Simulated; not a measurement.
# Sb on Au(110), hollow start, 2x2 cell: work function, bands and core levels, part 2 of 3

Wanted: core-level shifts and unfolded surface bands for Sb on Au(110), hollow start, 2x2 cell. Spin–orbit coupling is left out of the bands throughout.

DFT, PBE, plane-wave PAW, scalar-relativistic; PAW set soft_1.

So far, work function, upper face (eV): step 2 (the clean face) 4.98; step 3 (relaxing the atoms) 4.72.

## 4. Layer-resolved bands, DOS and potential (continued)

A(k,E), bottom over k along the path and E. Zero: Fermi level.

Ten even steps from '_' (0.07 eV⁻¹) to '@' (3.72 eV⁻¹), each cell a mean:
```
______..________________________________............__....________..______
____......________________________::............______......____......____
::::..........________..__________........::....................__....::::
....__..__............____________..::::::................................
......____..________________________::::::::......__......................
......__..________________________..::::......__________..................
..........______________......____::____________________......::..........
::::..::........::..............::..........__................::::::::::::
++==================----------==++================++++==::..::::::----==++
@@@@%%##******########******##@@%%%%%%%%%%######****++**##++======**%%@@@@
++**##################%%%%%%%%%%##############**++++++++**%%##******##**++
******######******##########%%**++++++++++++++++++**********%%##%%%%####**
####****##########********##++======----====++++++==========**%%%%##**####
####%%%%%%########****++**++++==--------====++++**********##%%##%%%%%%####
**++++++**************##**++======++++========++**##%%%%%%%%%%%%##********
------::::::----====++++++******++====++++++++++++++++++******++++==------
::::::::::--------------====----==++++++==------==============--------::::
------------------::::::::::--======--====++====::::........::----::::----
::::::::::::::..............::::----------::::::::::::::::::....::----::::
--::::..................____....____________________________________::----
__....____________________..______________________________________________
______..________________..________________________________________________
```
Columns: k along the path (Å⁻¹) from 0 to 3.65 (not evenly spaced); rows upwards: E (eV) from -7.7 to 2.34.

Peaks of A(k,E) at the labelled points: for each region the eleven nearest the zero at most, each over 6 % of that point's highest, less those above the energy where the solved bands run out; weight and spread sum the levels within three half widths or 0.3 eV, so near peaks share levels. Peaks of the spectral function, the first 40 of 147 rows:

```
point  weight on  E (eV)  A (1/eV)  weight near the peak  rms spread of levels (eV)
    X      total   -6.52     4.908                 3.813                       0.13
    X      total   -5.64     2.587                 1.335                      0.191
    X      total   -4.84     4.026                 3.404                       0.27
    X      total   -4.08     8.297                  8.18                      0.276
    X      total   -3.28     6.332                 6.709                      0.294
    X      total    -2.9     5.715                 6.921                      0.364
    X      total   -2.06     8.813                 8.011                      0.211
    X      total   -0.26     1.526                 1.396                      0.339
    X      total    0.52       1.2                 0.817                      0.263
    X      total    1.18     1.512                 1.119                      0.264
    X      total    2.26     0.563                 0.314                      0.182
    X        top   -6.34     1.065                  0.79                      0.171
    X        top   -4.88       0.7                 0.543                       0.27
    X        top   -3.98     1.498                 1.517                      0.269
    X        top    -3.3     1.597                 1.814                      0.338
    X        top    -2.1     2.048                 1.676                      0.181
    X        top    -1.4     0.579                 0.729                      0.439
    X        top   -0.88     0.614                 0.536                       0.27
    X        top    0.54     0.358                 0.264                      0.238
    X        top    1.16      0.18                 0.214                      0.327
    X        top    2.26     0.218                 0.138                      0.173
    X     middle   -6.58     2.605                 1.872                      0.125
    X     middle   -4.82     1.889                  2.25                      0.295
    X     middle   -4.12     3.726                 3.344                       0.23
    X     middle   -3.26     1.893                 1.869                       0.29
    X     middle    -2.9     1.763                 2.113                      0.372
    X     middle   -2.08     3.123                 2.635                      0.202
    X     middle   -0.26     0.412                   0.4                      0.347
    X     middle    0.52     0.302                 0.208                      0.266
    X     bottom   -6.46     1.761                 1.185                      0.102
    X     bottom   -5.64     1.686                 0.915                      0.088
    X     bottom   -4.86      1.45                 1.071                      0.261
    X     bottom   -4.06     3.151                 3.167                      0.275
    X     bottom   -3.26     2.855                  3.28                      0.301
    X     bottom    -2.9     2.782                 3.093                      0.337
    X     bottom   -1.88     4.105                 3.896                      0.237
    X     bottom   -0.24      0.83                 0.474                      0.113
    X     bottom    0.52     0.542                 0.345                      0.258
    X     bottom    1.18      1.11                 0.722                      0.192
    Γ      total    -5.6     3.246                 3.954                      0.362
```

The DOS has structure finer than the step of the table below, so its rows give means over 1 eV, whole bins alone (the curve runs from -30.0 to 4.92 eV). Peaks (eV: height): total -29.0: 34.5, -3.9: 58.9, -2.1: 58.1; Au 5d -3.9: 55.4, -2.1: 55.9; Au 6s -6.2: 6.80, -0.7: 3.77, 0.0: 3.96, 0.8: 4.68; Au 6p* 4.0: 6.44; Sb 5p -2.8: 0.642, -0.6: 1.47, 1.3: 0.757, 2.3: 0.573.

* holds the states left over by the projection beside any projected weight of its own. Table of DOS by E, zero at the Fermi level; means over each step; values in states/eV/cell:

```
E (eV)    total    Au 5d    Au 6s  Au 6p*    Sb 5p    Sb 5s    Sb 4d
   -29    10.00  0.00364  0.00215  1.7e-4   3.6e-5        0     9.99
   -28  0.00211        0        0       0        0        0  0.00211
   -27        0        0        0       0        0        0        0
   -26        0        0        0       0        0        0        0
   -25        0        0        0       0        0        0        0
   -24        0        0        0       0        0        0        0
   -23        0        0        0       0        0        0        0
   -22        0        0        0       0        0        0        0
   -21        0        0        0       0        0        0        0
   -20        0        0        0       0        0        0        0
   -19        0        0        0       0        0        0        0
   -18        0        0        0       0        0        0        0
   -17        0        0        0       0        0        0        0
   -16        0        0        0       0        0        0        0
   -15        0        0        0       0        0        0        0
   -14        0        0        0       0        0        0        0
   -13        0        0        0       0        0        0        0
   -12        0        0        0       0        0        0        0
   -11        0        0        0       0        0        0        0
   -10     1.99    0.188    0.434  0.0132   0.0433     1.31   6.9e-5
    -9   0.0136   8.7e-4  0.00768  1.1e-4   1.4e-4  0.00480        0
    -8     1.69   0.0816     1.51  0.0190  0.00393   0.0732        0
    -7     4.03     1.03     2.86  0.0551   0.0423   0.0445   1.9e-4
    -6     23.1     17.5     5.14   0.186    0.254   0.0633  0.00122
    -5     36.7     33.4     2.53   0.358    0.337    0.127  0.00116
    -4     51.7     48.7     1.84   0.620    0.418   0.0870   1.0e-3
    -3     48.6     46.0     1.55   0.452    0.529   0.0645   6.6e-4
    -2     45.2     43.1     1.41   0.271    0.370   0.0622   3.8e-4
    -1     8.70     4.24     3.08   0.486    0.868   0.0293   1.1e-4
     0     6.71     1.95     2.94   0.979    0.828  0.00781   1.3e-4
     1     7.76     1.27     3.94    1.88    0.641   0.0243   2.5e-4
     2     7.33    0.735     3.22    2.86    0.487   0.0297   2.4e-4
     3     7.06    0.495     3.05    3.18    0.314   0.0219   1.9e-4
     4     8.36    0.330     2.27    5.40    0.333   0.0196   1.2e-4
```

Simulated valence spectra by photon energy, shown to 13 eV, since a deeper line would dwarf them at some energies; the 100 % can be that line's tail at the edge; this run's widths, added to any smearing of the DOS itself: Gaussian 0.45 eV, Lorentzian 0.2 eV. Intensity against binding energy, zero at the Fermi level; values in % of the maximum within 13 eV:

| binding energy (eV) | 21.2 eV | 40.8 eV | 100 eV | 1486.7 eV | 5950 eV |
| --- | --- | --- | --- | --- | --- |
| -1.0 | 0.876 | 0.775 | 0.804 | 0.866 | 0.899 |
| -0.5 | 1.49 | 1.25 | 1.30 | 1.41 | 1.49 |
| 0.0 | 5.30 | 3.91 | 4.12 | 4.44 | 4.92 |
| 0.5 | 11.0 | 8.15 | 8.53 | 8.95 | 9.75 |
| 1.0 | 14.0 | 11.0 | 11.6 | 13.1 | 14.3 |
| 1.5 | 29.9 | 23.8 | 25.1 | 32.7 | 35.0 |
| 2.0 | 77.3 | 67.7 | 69.8 | 83.8 | 87.4 |
| 2.5 | 96.2 | 93.3 | 94.0 | 97.8 | 98.8 |
| 3.0 | 93.8 | 94.0 | 93.7 | 93.9 | 94.2 |
| 3.5 | 92.5 | 94.3 | 93.7 | 91.9 | 91.8 |
| 4.0 | 98.9 | 98.3 | 98.6 | 99.0 | 98.9 |
| 4.5 | 87.5 | 85.2 | 86.2 | 88.1 | 88.3 |
| 5.0 | 66.6 | 63.1 | 64.5 | 67.2 | 67.5 |
| 5.5 | 51.0 | 43.5 | 45.9 | 53.7 | 55.2 |
| 6.0 | 36.0 | 29.1 | 31.5 | 38.3 | 40.1 |
| 6.5 | 14.0 | 11.6 | 12.8 | 15.1 | 16.7 |
| 7.0 | 4.26 | 3.71 | 4.14 | 4.78 | 5.72 |
| 7.5 | 1.99 | 1.79 | 2.10 | 2.39 | 3.09 |
| 8.0 | 1.28 | 1.19 | 1.54 | 1.67 | 2.27 |
| 8.5 | 0.813 | 0.765 | 0.979 | 0.986 | 1.20 |
| 9.0 | 0.617 | 0.607 | 0.874 | 0.746 | 0.823 |
| 9.5 | 0.995 | 1.29 | 3.42 | 1.90 | 2.30 |
| 10.0 | 1.48 | 2.10 | 6.36 | 3.27 | 4.07 |
| 10.5 | 0.445 | 0.505 | 1.07 | 0.686 | 0.792 |
| 11.0 | 0.288 | 0.286 | 0.424 | 0.347 | 0.370 |
| 11.5 | - | 0.229 | 0.309 | 0.271 | 0.281 |
| 12.0 | - | 0.194 | 0.254 | 0.228 | 0.233 |
| 12.5 | - | 0.169 | 0.220 | 0.198 | 0.200 |

Maxima picked by a test of local sharpness, so broad peaks and shoulders can be missing; peaks within 0.45 eV of a curve's cut are left out. Valence peaks, by row:

```csv
photon energy (eV),binding energy (eV),height (% of the maximum within 13 eV),main shell,its share (%)
21.2,3.9,100,Au 5d,98.22
21.2,2.6,96.49,Au 5d,97.98
40.8,3.85,100,Au 5d,99.61
40.8,2.65,94.35,Au 5d,99.52
100,28.95,324.9,Sb 4d,99.99
100,9.85,7.335,Sb 5s,75.34
100,3.85,100,Au 5d,99.13
100,2.65,94.83,Au 5d,99.03
1487,28.95,94.07,Sb 4d,99.96
1487,3.9,100,Au 5d,98.96
1487,2.5,97.87,Au 5d,99
5950,28.95,22.99,Sb 4d,99.85
5950,9.85,4.668,Sb 5s,67.89
5950,3.9,100,Au 5d,98.25
5950,2.45,98.92,Au 5d,98.47
```

The planar mean, electrostatic potential oscillates, so the rows of the table below give means over windows of 1.56 Å about each position, cut where the curve ends. Its maxima inside the range that stand out by 2 % of the span (Å: eV): 8.2: -6.16, 9.8: -6.51, 11.3: -5.73, 12.6: -7.19. Its minima: 7.6: -7.92, 9.1: -8.54, 10.5: -8.63, 12.0: -8.47, 13.3: -8.71.

From the Fermi level. Table of planar mean, electrostatic potential by z; means over each step:

```
z (Å)  planar mean, electrostatic potential (eV)
 0.78                                       4.97
 2.34                                       5.00
 3.90                                       4.99
 5.46                                       4.74
 7.02                                      -3.22
 8.58                                      -7.38
10.14                                      -7.54
11.70                                      -7.20
13.26                                      -7.58
14.82                                      0.665
16.38                                       4.49
17.94                                       4.72
19.50                                       4.72
21.06                                       4.73
```

Shapes are the site's partial DOS without matrix elements, which overweights lines from ligand s bands. Table of intensity, Au L-beta5 by emission energy less the core level's binding energy, zero at the Fermi level; read off at these points:

| emission energy less the core level's binding energy (eV) | intensity, Au L-beta5 (% of the unpolarised maximum) |
| --- | --- |
| -29.0 | 1.36 |
| -28.0 | 1.47 |
| -27.0 | 1.60 |
| -26.0 | 1.74 |
| -25.0 | 1.91 |
| -24.0 | 2.10 |
| -23.0 | 2.32 |
| -22.0 | 2.57 |
| -21.0 | 2.88 |
| -20.0 | 3.23 |
| -19.0 | 3.66 |
| -18.0 | 4.19 |
| -17.0 | 4.83 |
| -16.0 | 5.63 |
| -15.0 | 6.64 |
| -14.0 | 7.95 |
| -13.0 | 9.68 |
| -12.0 | 12.0 |
| -11.0 | 15.3 |
| -10.0 | 20.0 |
| -9.0 | 26.9 |
| -8.0 | 37.2 |
| -7.0 | 51.9 |
| -6.0 | 70.1 |
| -5.0 | 87.7 |
| -4.0 | 98.6 |
| -3.5 | 100.0 |
| -3.0 | 98.3 |
| -2.0 | 86.2 |
| -1.0 | 67.1 |
| 0.0 | 48.6 |
| 1.0 | 34.7 |

Sums over each group's atoms; left-over states aren't shared out by site. Site centres, by row:

| group | element | shell | occupied states | centre of occupied part (eV) | centre up to the window's top (eV) |
| --- | --- | --- | --- | --- | --- |
| adsorbate | Sb | 5s | 1.874 | -8.339 | -7.777 |
| adsorbate | Sb | 5p | 3.323 | -2.653 | -0.7525 |
| adsorbate | Sb | 4d | 9.999 | -28.93 | -28.93 |
| layer 1 | Au | 6s | 4.316 | -4.281 | -1.547 |
| layer 1 | Au | 5d | 38.99 | -3.595 | -3.485 |
| layer 2 | Au | 6s | 4.278 | -4.952 | -1.991 |
| layer 2 | Au | 5d | 38.99 | -3.802 | -3.69 |
| layer 3 | Au | 6s | 4.27 | -5.05 | -2.079 |
| layer 3 | Au | 5d | 39.04 | -3.785 | -3.681 |
| other layers | Au | 6s | 8.838 | -4.152 | -1.634 |
| other layers | Au | 5d | 78.23 | -3.409 | -3.318 |

The spectra weight each projected shell by its atomic cross section (Dirac–Hartree–Slater) and angular factor, for unpolarised light with the analyser at 90° from the beam. Broadening, on top of any smearing of the DOS itself: a Gaussian of 0.45 eV and a Lorentzian of 0.2 eV plus 0 times the binding energy (full widths), Fermi edge at 300 K. Each atom is damped by exp[−depth/(λ cos θ)], θ = 75° from the normal, λ from the universal curve. Curves are cut 10 eV under the photon energy, above any shell that the free atom's threshold puts out of reach, or at the lower edge of the window: 11.2 eV at 21.2 eV, 27.9 eV at 40.8 eV, 30 eV at 100 eV, 30 eV at 1486.7 eV and 30 eV at 5950 eV. A star in tables and legends marks shells that hold the states left over by the projection (1.1 % of the filled ones), a stand-in for orbitals that the files don't project on. Dipole terms alone, which is rough above 3 keV; no background, satellites or final-state effects.

How the area divides among the shells (%):

```
shell  21.2 eV  40.8 eV  100 eV  1486.7 eV  5950 eV
Sb 5p      2.9      0.7     0.5        0.6      0.6
Sb 4d      0.0      0.0    38.5       14.6      3.9
Au 6s      0.3      0.0     0.3        1.1      3.1
Au 5d     96.6     99.1    59.7       83.0     91.5
```

Regions along c: top from 12.8 to 18.6 Å, middle from 10.0 to 12.8 Å, bottom from 3.5 to 10.0 Å.

The largest force component on a free atom is 0.030 eV/Å, so the atoms are at rest for these settings too. At the Fermi level the DOS is 8.50 states/eV a cell.

Measured cost of this study's runs, whether or not they are used above (PBE, cutoff 420 eV), all on 1 × NVIDIA GB200 with 8 threads of Arm Neoverse V2, shared host:

| run | formula | atoms | k-mesh | runs | wall time |
| --- | --- | --- | --- | --- | --- |
| relaxation of atoms and DOS | Au | 5 | 10×14×1 | 1 | 4.5 s |
| relaxation of atoms | SbAu20 | 21 | 4×6×1 | 1 | 7.3 s |
| SCF, states at listed k-points and DOS | SbAu20 | 21 | 6×6×1 | 1 | 8.5 s |
| SCF | HgSbAu19 | 21 | 6×6×1 | 3 | 4.3 to 4.5 s each |

(Continued in part 3 of 3.)

[Logs are printed without paths, hosts, clocks, repeated set-up lines and the standing remarks that a program may print on its own settings, such as how far it seeks lower states.]

[Hosts, paths, dates, database ids (printed as entryN), source tags and the programs' standing remarks are cut or masked in the printed files.]

[Maps of the electrostatic potential energy from the program leave out the sawtooth potential of an applied field or a dipole correction, so their vacuum need not be flat; work functions include it.]
